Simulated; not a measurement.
# How the conductance of TiC/AlN/NbN changes with thickness, part 4 of 6

Aim: the conductance of TiC/AlN/NbN junctions as the barrier thickens. The lower electrode is TiC rock salt(001), the upper one NbN rock salt(001); the barrier is AlN zinc blende(001) (Al and N faces). In the first transport cell, after relaxation, the nearest pair of electrode and barrier is C–Al at 2.53 Å, at a slant, at the lower face and Nb–N at 2.16 Å, at a slant, at the upper one. All share a net of side 3.087 Å, which strains the lower electrode by +0.8 %, the upper one by -1.2 % and the barrier by -0.8 %, against typed lattice constants near PBE's. The first steps treat the bulk electrodes alone.

PBE DFT, plane waves, PAW files (the session's first sound run).

So far, transmission at the Fermi level (a spin, zone mean): step 5 (transmission over a wide range of energy) 2.8e-5. Also channels of the lower lead: step 5 0.347.

## Step 6: Conductance on a fine mesh, atomic planes in the barrier 4, gap between the electrodes 7.28 Å

Level of this step: PBE DFT, plane waves, PAW files; ballistic transmission by layer matching between semi-infinite leads.

System of this step: TiC/AlN/NbN. The cell holds 52 atoms: 12 C, 12 Ti, 2 Al, 14 N and 12 Nb. Its edges and angles: a = 3.087 Å, b = 3.087 Å, c = 69.614 Å, α = 90.0°, β = 90.0°, γ = 90.0°. Regions: left electrode, 24 atoms (12 C and 12 Ti); barrier, 4 atoms (2 Al and 2 N); right electrode, 24 atoms (12 N and 12 Nb). Vacuum lies along c.

The conductance needs T(E) within ten thermal energies of the Fermi level, on steps under 1.5 kT, and a finer mesh (26×26), since the current can rest on few wavevectors.

The input, input.yaml:

```yaml
crystal:
  lattice:
    - [3.087, 0.0, 0.0]
    - [0.0, 3.087, 0.0]
    - [0.0, 0.0, 69.6137482731]
  atoms:
    - { symbol: C, position: [0.5, 0.5, 0.1005548498] }
    - { symbol: Ti, position: [0.0, 0.0, 0.1005548498] }
    - { symbol: C, position: [0.0, 0.0, 0.1315641478] }
    - { symbol: Ti, position: [0.5, 0.5, 0.1315641478] }
    - { symbol: C, position: [0.5, 0.5, 0.1625734458] }
    - { symbol: Ti, position: [0.0, 0.0, 0.1625734458] }
    - { symbol: C, position: [0.0, 0.0, 0.1935827438] }
    - { symbol: Ti, position: [0.5, 0.5, 0.1935827438] }
    - { symbol: C, position: [0.5, 0.5, 0.2245920418] }
    - { symbol: Ti, position: [0.0, 0.0, 0.2245920418] }
    - { symbol: C, position: [0.0, 0.0, 0.2556013398] }
    - { symbol: Ti, position: [0.5, 0.5, 0.2556013398] }
    - { symbol: C, position: [0.5, 0.5, 0.2866106378] }
    - { symbol: Ti, position: [0.0, 0.0, 0.2866106378] }
    - { symbol: C, position: [0.0, 0.0, 0.3176199358] }
    - { symbol: Ti, position: [0.5, 0.5, 0.3176199358] }
    - { symbol: C, position: [0.5, 0.5, 0.3486292338] }
    - { symbol: Ti, position: [0.0, 0.0, 0.3486292338] }
    - { symbol: C, position: [0.0, 0.0, 0.3796385317] }
    - { symbol: Ti, position: [0.5, 0.5, 0.3796385317] }
    - { symbol: C, position: [0.5, 0.5, 0.4106478297] }
    - { symbol: Ti, position: [0.0, 0.0, 0.4106478297] }
    - { symbol: C, position: [0.0, 0.0, 0.4441621068] }
    - { symbol: Ti, position: [0.5, 0.5, 0.4403817735] }
    - { symbol: Al, position: [0.5, 0.0, 0.4730479742] }
    - { symbol: "N", position: [0.0, 0.0, 0.4895138509] }
    - { symbol: Al, position: [0.0, 0.5, 0.5054667826] }
    - { symbol: "N", position: [0.5, 0.5, 0.5210255371] }
    - { symbol: "N", position: [0.0, 0.5, 0.5510739031] }
    - { symbol: Nb, position: [0.5, 0.0, 0.5427222982] }
    - { symbol: "N", position: [0.5, 0.0, 0.5800584113] }
    - { symbol: Nb, position: [0.0, 0.5, 0.5800584113] }
    - { symbol: "N", position: [0.0, 0.5, 0.6119970852] }
    - { symbol: Nb, position: [0.5, 0.0, 0.6119970852] }
    - { symbol: "N", position: [0.5, 0.0, 0.6439357591] }
    - { symbol: Nb, position: [0.0, 0.5, 0.6439357591] }
    - { symbol: "N", position: [0.0, 0.5, 0.675874433] }
    - { symbol: Nb, position: [0.5, 0.0, 0.675874433] }
    - { symbol: "N", position: [0.5, 0.0, 0.7078131069] }
    - { symbol: Nb, position: [0.0, 0.5, 0.7078131069] }
    - { symbol: "N", position: [0.0, 0.5, 0.7397517808] }
    - { symbol: Nb, position: [0.5, 0.0, 0.7397517808] }
    - { symbol: "N", position: [0.5, 0.0, 0.7716904547] }
    - { symbol: Nb, position: [0.0, 0.5, 0.7716904547] }
    - { symbol: "N", position: [0.0, 0.5, 0.8036291285] }
    - { symbol: Nb, position: [0.5, 0.0, 0.8036291285] }
    - { symbol: "N", position: [0.5, 0.0, 0.8355678024] }
    - { symbol: Nb, position: [0.0, 0.5, 0.8355678024] }
    - { symbol: "N", position: [0.0, 0.5, 0.8675064763] }
    - { symbol: Nb, position: [0.5, 0.0, 0.8675064763] }
    - { symbol: "N", position: [0.5, 0.0, 0.8994451502] }
    - { symbol: Nb, position: [0.0, 0.5, 0.8994451502] }
kpoints:
  mp_grid: { grid: [10, 10, 1] }
scf:
  occupations: { method: fermi_dirac, width: 0.1 }
  max_iter: 150
hamiltonian:
  xc: pbe
output:
  transmission:
    kmesh: [26, 26]
    e_range: [-0.26, 0.27]
    de: 0.0375
    leads: [[10, 12], [40, 42]]
```

The run is started by

```
> dft run input.yaml --threads 4 --pin off --max-ram 10240MiB --backend cpu --events-out ev --progress --plain --runs-dir out
```

Numbers of over 12 decimals in the logs are rounded to 6 here.

The program printed:

```text
[...]
Crystal: 52 atoms, lattice volume = 663.389 Å³
Basis set: ecut = 420 eV, 13025 PW (Γ)
Bands: 264, of which v1, the nominal top of the filled ones, is band 212 counted from 1 (211 counted from 0)
Symmetry: 4 space group operations
[...]
k-points: 36 of 100
[...]
SCF iter   1: F=—  HF=-94129.916726 eV  |F-HF|=—  |Δ(HF+E_count)|=         —  Δρ=6.82e-3  dr2=5.39e1  ethr=1.77e-3  ⟨swp⟩=6.7  Hψ=42416  notcnv=0  defer=1
[...]
SCF iter  10: F=-94129.743063 eV  HF=-94129.743063 eV  |F-HF|=8.18e-9  |Δ(HF+E_count)|=   7.09e-8  Δρ=1.57e-6  dr2=2.18e-8  ethr=2.36e-11  ⟨swp⟩=10.2  Hψ=26752  notcnv=0
SCF 1 converged in 10 iterations: F = -94129.743063 eV  dr2 = 2.18e-8
[...]
transmission: 1041 of 10388 steps passed
transmission: 2080 of 10388 steps passed
[...]
transmission: 10388 of 10388 steps passed
SCF converged after 10 iterations
Free energy (F): -94129.743063 eV
[...]
Internal energy: -94129.181897 eV  (E = F + TS)
E sigma→0 (E₀):  -94129.462480 eV
Entropy (-TS):   -0.561166 eV (-10.792 meV/atom)
Fermi energy:    13.165279 eV
[...]
--- Band table (eV; the first three rows and the last of 36) ---
  k-point 0: bands = [... 208 lower, 12.7963, 12.8695, 12.8731, 12.9249, 12.9261, 13.0099, 13.0113, 13.0639, ... 48 higher]
  k-point 1: bands = [... 208 lower, 12.5639, 12.6296, 12.6693, 12.8148, 12.8383, 12.8639, 12.9164, 13.0428, ... 48 higher]
  k-point 2: bands = [... 208 lower, 12.1626, 12.1872, 12.2034, 12.3410, 12.3795, 12.4062, 12.4506, 12.5465, ... 48 higher]
  k-point 35: bands = [... 208 lower, 12.6231, 12.6232, 12.8308, 12.8611, 12.8639, 12.9801, 12.9830, 13.3489, ... 48 higher]
--- Transmission ---
  basis      : 89 plane waves across, 53 finite elements along
  points     : 196, standing for a mesh of 26 x 26
  filling    : by the input's occupations and mesh, since the crystals that have channels conduct as metals do. If one of these is a semiconductor, that mesh has misplaced its level
[...]
filled         : 0.6 meV under the level at which it is neutral
    channels       : 3.757396e-1 a spin
    conductance    : 3.0528e14 S/m² at 300 K; may be off by some 0.0 % by where its bands' edges are placed, 12.5 % from the k-mesh, 0.1 % from the distance to neutral
    slowest decay  : 0.0206 /Å at (0.5000, 0.4615)
[...]
filled         : 10.8 meV over the level at which it is neutral
    channels       : 1.813609e0 a spin
[...]
slowest decay  : 0.0073 /Å at (0.0769, 0.3077)
  junction   : crystal 0 to crystal 1, 18.17 to 49.69 Å
    transmission   : 3.902145e-3 a spin
    conductance    : 3.0789e12 S/m² at 300 K (2.8079e12 on every other point, 2.9901e12 on every other energy)
    error estimate : 2.9 % from the energy spacing and 7.9 % from band edges of the leads and from resonances (wavevectors taken as independent; lower de), 42.1 % from the k-mesh, 10.2 % from the steps of its leads' Hamiltonians or their offsets (lay more layers), 1.2 % from the distance to neutral
    resistance     : 3.2281e-1 Ω µm² beyond half of each lead's own
```

Elapsed: 13 min, on 4 threads of Arm Neoverse V1, shared host; peak memory 6.4 GiB.

This step gave:

- free energy: -94129.7431 eV
- Fermi energy: 13.17 eV
- transmission at the Fermi level (a spin, zone mean): 0.003902
- channels of the lower lead: 0.3757
- channels of the upper lead: 1.814
- potential step in the lower lead: 1.4 meV
- ballistic conductance of the lower lead: 3.05e14 S/m²
- ballistic conductance of the upper lead: 1.47e15 S/m²
- junction conductance: 3.08e12 S/m²
- error estimates by source, in the log's order: 2.9, 7.9, 42.1, 10.2, 1.2 %
- resistance-area product beyond the leads: 0.3228 Ω um²

One spin. Transmission, zone mean against energy, zero at the Fermi level:

```csv
energy (eV),"transmission, zone mean"
-0.260,0.00659
-0.223,0.00246
-0.185,0.00412
-0.147,0.00300
-0.110,0.00207
-0.072,0.00382
-0.035,0.00359
0.003,0.00390
0.040,0.00358
0.077,0.00470
0.115,0.00609
0.152,0.00541
0.190,0.00963
0.228,0.00848
0.265,0.00939
```

One spin. Table of open channels, zone mean by energy, zero at the Fermi level:

```csv
energy (eV),lower lead,upper lead
-0.260,0.402,1.70
-0.223,0.385,1.72
-0.185,0.361,1.76
-0.147,0.343,1.74
-0.110,0.328,1.75
-0.072,0.322,1.84
-0.035,0.340,1.81
0.003,0.376,1.81
0.040,0.399,1.77
0.077,0.388,1.79
0.115,0.405,1.86
0.152,0.411,1.95
0.190,0.435,1.99
0.228,0.435,1.99
0.265,0.447,1.96
```

Transmission over k1 and k2. At 0.0025 eV from the Fermi level.

Ten even steps from '_' (0.000) to '@' (0.110):
```
____________________________________________________
____________________________________________________
____..__::..______________________________..::__..__
______==__::==__________________________==::__==____
______..::__==##______________________##==__::..____
________::::__@@______________________@@__::::______
__________..::__________________________::..________
____________________________________________________
____________________________________________________
____________________________________________________
____________________________________________________
________________________......______________________
________________________......______________________
________________________......______________________
____________________________________________________
____________________________________________________
____________________________________________________
____________________________________________________
__________..::__________________________::..________
________::::__@@______________________@@__::::______
______..::__==##______________________##==__::..____
______==__::==__________________________==::__==____
____..__::..______________________________..::__..__
____________________________________________________
____________________________________________________
____________________________________________________
```
Columns: k1 (b1) from -0.5 to 0.462; rows upwards: k2 (b2) from -0.5 to 0.462.

G = 3.1e12 S/m² (1/G = 0.325 Ω µm²). The largest error estimate is 42 %, from the mesh across the current. In the worse lead the potential repeats within 7.2 meV, which the program lets pass, though it still puts 10 % of error on the junction's conductance through them. By hand, Landauer's formula with T at one energy: G = (e²/h) ΣT / A = 3.874e-5 S × 0.00780 / 9.530 Å² = 3.2e12 S/m², with T summed over both spins. The printed value averages T over the Fermi window and is 0.97 times this.

## Step 7: Conductance, atomic planes in the barrier 6, gap between the electrodes 9.5 Å

System of this step: TiC/AlN/NbN. The cell holds 54 atoms: 12 C, 12 Ti, 3 Al, 15 N and 12 Nb. Cell: a = 3.087 Å, b = 3.087 Å, c = 71.834 Å, α = 90.0°, β = 90.0°, γ = 90.0°. Regions: left electrode, 24 atoms (12 C and 12 Ti); barrier, 6 atoms (3 Al and 3 N); right electrode, 24 atoms (12 N and 12 Nb). Vacuum lies along c.

Barrier layers are added or taken out in the middle, and the relaxed faces stay.

The input, input.yaml:

```yaml
crystal:
  lattice:
    - [3.087, 0.0, 0.0]
    - [0.0, 3.087, 0.0]
    - [0.0, 0.0, 71.8337973704]
  atoms:
    - { symbol: C, position: [0.5, 0.5, 0.0974471663] }
    - { symbol: Ti, position: [0.0, 0.0, 0.0974471663] }
    - { symbol: C, position: [0.0, 0.0, 0.1274981109] }
    - { symbol: Ti, position: [0.5, 0.5, 0.1274981109] }
    - { symbol: C, position: [0.5, 0.5, 0.1575490555] }
    - { symbol: Ti, position: [0.0, 0.0, 0.1575490555] }
    - { symbol: C, position: [0.0, 0.0, 0.1876000001] }
    - { symbol: Ti, position: [0.5, 0.5, 0.1876000001] }
    - { symbol: C, position: [0.5, 0.5, 0.2176509447] }
    - { symbol: Ti, position: [0.0, 0.0, 0.2176509447] }
    - { symbol: C, position: [0.0, 0.0, 0.2477018893] }
    - { symbol: Ti, position: [0.5, 0.5, 0.2477018893] }
    - { symbol: C, position: [0.5, 0.5, 0.2777528339] }
    - { symbol: Ti, position: [0.0, 0.0, 0.2777528339] }
    - { symbol: C, position: [0.0, 0.0, 0.3078037785] }
    - { symbol: Ti, position: [0.5, 0.5, 0.3078037785] }
    - { symbol: C, position: [0.5, 0.5, 0.3378547231] }
    - { symbol: Ti, position: [0.0, 0.0, 0.3378547231] }
    - { symbol: C, position: [0.0, 0.0, 0.3679056677] }
    - { symbol: Ti, position: [0.5, 0.5, 0.3679056677] }
    - { symbol: C, position: [0.5, 0.5, 0.3979566123] }
    - { symbol: Ti, position: [0.0, 0.0, 0.3979566123] }
    - { symbol: C, position: [0.0, 0.0, 0.4304351187] }
    - { symbol: Ti, position: [0.5, 0.5, 0.4267716179] }
    - { symbol: Al, position: [0.5, 0.0, 0.4584282581] }
    - { symbol: "N", position: [0.0, 0.0, 0.474385251] }
    - { symbol: Al, position: [0.0, 0.5, 0.4898451517] }
    - { symbol: "N", position: [0.5, 0.5, 0.5052277074] }
    - { symbol: Al, position: [0.5, 0.0, 0.5207739435] }
    - { symbol: "N", position: [0.0, 0.0, 0.5358284135] }
    - { symbol: "N", position: [0.5, 0.0, 0.5649481241] }
    - { symbol: Nb, position: [0.0, 0.5, 0.5568546284] }
    - { symbol: "N", position: [0.0, 0.5, 0.5930368557] }
    - { symbol: Nb, position: [0.5, 0.0, 0.5930368557] }
    - { symbol: "N", position: [0.5, 0.0, 0.6239884535] }
    - { symbol: Nb, position: [0.0, 0.5, 0.6239884535] }
    - { symbol: "N", position: [0.0, 0.5, 0.6549400513] }
    - { symbol: Nb, position: [0.5, 0.0, 0.6549400513] }
    - { symbol: "N", position: [0.5, 0.0, 0.6858916491] }
    - { symbol: Nb, position: [0.0, 0.5, 0.6858916491] }
    - { symbol: "N", position: [0.0, 0.5, 0.7168432469] }
    - { symbol: Nb, position: [0.5, 0.0, 0.7168432469] }
    - { symbol: "N", position: [0.5, 0.0, 0.7477948447] }
    - { symbol: Nb, position: [0.0, 0.5, 0.7477948447] }
    - { symbol: "N", position: [0.0, 0.5, 0.7787464425] }
    - { symbol: Nb, position: [0.5, 0.0, 0.7787464425] }
    - { symbol: "N", position: [0.5, 0.0, 0.8096980403] }
    - { symbol: Nb, position: [0.0, 0.5, 0.8096980403] }
    - { symbol: "N", position: [0.0, 0.5, 0.8406496381] }
    - { symbol: Nb, position: [0.5, 0.0, 0.8406496381] }
    - { symbol: "N", position: [0.5, 0.0, 0.8716012359] }
    - { symbol: Nb, position: [0.0, 0.5, 0.8716012359] }
    - { symbol: "N", position: [0.0, 0.5, 0.9025528337] }
    - { symbol: Nb, position: [0.5, 0.0, 0.9025528337] }
kpoints:
  mp_grid: { grid: [10, 10, 1] }
scf:
  occupations: { method: fermi_dirac, width: 0.1 }
  max_iter: 150
hamiltonian:
  xc: pbe
output:
  transmission:
    kmesh: [26, 26]
    e_range: [-0.26, 0.27]
    de: 0.0375
    leads: [[10, 12], [42, 44]]
```

The program printed:

```text
[...]
Crystal: 54 atoms, lattice volume = 684.545 Å³
Basis set: ecut = 420 eV, 13457 PW (Γ)
Bands: 270, of which v1, the nominal top of the filled ones, is band 216 counted from 1 (215 counted from 0)
Symmetry: 4 space group operations
[...]
k-points: 36 of 100
[...]
SCF iter   1: F=—  HF=-95054.144983 eV  |F-HF|=—  |Δ(HF+E_count)|=         —  Δρ=6.95e-3  dr2=7.12e1  ethr=1.77e-3  ⟨swp⟩=7.4  Hψ=43955  notcnv=0  defer=3
[...]
SCF iter  10: F=-95053.949434 eV  HF=-95053.949434 eV  |F-HF|=1.15e-8  |Δ(HF+E_count)|=   6.71e-8  Δρ=1.44e-6  dr2=2.59e-8  ethr=2.31e-11  ⟨swp⟩=12.9  Hψ=29079  notcnv=0
SCF 1 converged in 10 iterations: F = -95053.949434 eV  dr2 = 2.59e-8
[...]
transmission: 1098 of 10976 steps passed
transmission: 2197 of 10976 steps passed
[...]
transmission: 10976 of 10976 steps passed
SCF converged after 10 iterations
Free energy (F): -95053.949434 eV
[...]
Internal energy: -95053.387558 eV  (E = F + TS)
E sigma→0 (E₀):  -95053.668496 eV
Entropy (-TS):   -0.561876 eV (-10.405 meV/atom)
Fermi energy:    13.020146 eV
[...]
--- Band table (eV; the first three rows and the last of 36) ---
  k-point 0: bands = [... 212 lower, 12.6511, 12.7243, 12.7279, 12.7798, 12.7810, 12.8647, 12.8661, 12.9188, ... 50 higher]
  k-point 1: bands = [... 212 lower, 12.4215, 12.4845, 12.5238, 12.6702, 12.6934, 12.7191, 12.7724, 12.8977, ... 50 higher]
  k-point 2: bands = [... 212 lower, 12.0182, 12.0422, 12.0590, 12.1961, 12.2344, 12.2613, 12.3056, 12.4041, ... 50 higher]
  k-point 35: bands = [... 212 lower, 12.4779, 12.4781, 12.6138, 12.7165, 12.7186, 12.7556, 12.9422, 13.2046, ... 50 higher]
--- Transmission ---
  basis      : 89 plane waves across, 56 finite elements along
  points     : 196, standing for a mesh of 26 x 26
[...]
filled         : 0.6 meV under the level at which it is neutral
    channels       : 3.757396e-1 a spin
[...]
slowest decay  : 0.0084 /Å at (0.3462, 0.4231)
[...]
filled         : 10.3 meV over the level at which it is neutral
    channels       : 1.813609e0 a spin
[...]
slowest decay  : 0.0072 /Å at (0.0769, 0.3077)
  junction   : crystal 0 to crystal 1, 18.17 to 51.91 Å
    transmission   : 3.182491e-4 a spin
[...]
resistance     : 2.1370e0 Ω µm² beyond half of each lead's own
```

Elapsed: 16 min, on 4 threads; peak memory 6.6 GiB; 58 min of CPU time.

Numbers from this step:

| Item | Value |
| --- | --- |
| free energy | -95053.9494 eV |
| Fermi energy | 13.02 eV |
| transmission at the Fermi level (a spin, zone mean) | 3.18e-4 |
| potential step in the upper lead | 7.3 meV |
| junction conductance | 4.68e11 S/m² |
| error estimates by source, in the log's order | 8.5, 1.9, 60, 30.3, 13.6 % |
| resistance-area product beyond the leads | 2.137 Ω um² |

One spin. Table of transmission, zone mean by energy, zero at the Fermi level:

```csv
energy (eV),"transmission, zone mean"
-0.260,0.00148
-0.223,8.7e-4
-0.185,0.00300
-0.147,0.00170
-0.110,4.1e-4
-0.072,0.00236
-0.035,5.5e-4
0.003,3.2e-4
0.040,2.8e-4
0.077,4.5e-4
0.115,3.7e-4
0.152,4.5e-4
0.190,7.2e-4
0.228,5.3e-4
0.265,4.7e-4
```

One spin. Table of open channels, zone mean by energy, zero at the Fermi level:

(Unchanged from step 6.)

Transmission over k1 and k2. At 0.0025 eV from the Fermi level.

Values in units of 1e-3, 12 rows by 16 columns, each cell a mean:
```
0.3 1.0 1.0 0.0 0.0 0.0 0.0 0.0 0.0 0.0 0.0 0.0 0.0 0.1 1.5 0.8
0.0 2.0 1.4 0.3 0.0 0.0 0.0 0.0 0.0 0.0 0.0 0.0 0.1 0.9 1.6 1.2
0.0 0.1 2.6 1.9 0.4 0.0 0.0 0.0 0.0 0.0 0.0 0.1 0.6 3.1 1.2 0.0
0.0 0.0 0.0 0.3 0.0 0.0 0.0 0.0 0.0 0.0 0.0 0.0 0.1 0.2 0.0 0.0
0.0 0.0 0.0 0.0 0.0 0.0 0.1 0.4 0.5 0.3 0.0 0.0 0.0 0.0 0.0 0.0
0.0 0.0 0.0 0.0 0.0 0.0 0.5 2.5 3.6 1.7 0.1 0.0 0.0 0.0 0.0 0.0
0.0 0.0 0.0 0.0 0.0 0.0 0.3 1.6 2.1 1.0 0.1 0.0 0.0 0.0 0.0 0.0
0.0 0.0 0.0 0.0 0.0 0.0 0.0 0.0 0.0 0.0 0.0 0.0 0.0 0.0 0.0 0.0
0.0 0.0 0.8 1.3 0.3 0.0 0.0 0.0 0.0 0.0 0.0 0.1 0.4 1.6 0.2 0.0
0.0 0.3 2.5 1.0 0.2 0.0 0.0 0.0 0.0 0.0 0.0 0.1 0.3 2.1 1.5 0.0
0.3 2.7 1.6 0.2 0.0 0.0 0.0 0.0 0.0 0.0 0.0 0.0 0.0 0.7 2.3 1.8
0.1 0.2 0.2 0.0 0.0 0.0 0.0 0.0 0.0 0.0 0.0 0.0 0.0 0.0 0.3 0.2
```
Columns: k1 (b1) from -0.5 to 0.462; rows upwards: k2 (b2) from -0.5 to 0.462.

G = 4.7e11 S/m² (1/G = 2.14 Ω µm²), 0.15 times the step before of this kind. The largest error estimate is 60 %, from the mesh across the current. In the worse lead the potential repeats within 7.3 meV, which the program lets pass, though it still puts 30 % of error on the junction's conductance through them.

(Continued in part 5 of 6.)

[Logs are printed without paths, hosts, clocks, repeated set-up lines and the standing remarks that a program may print on its own settings, such as how far it seeks lower states.]

[Hosts, paths, dates, database ids (printed as entryN), source tags and the programs' standing remarks are cut or masked in the printed files.]
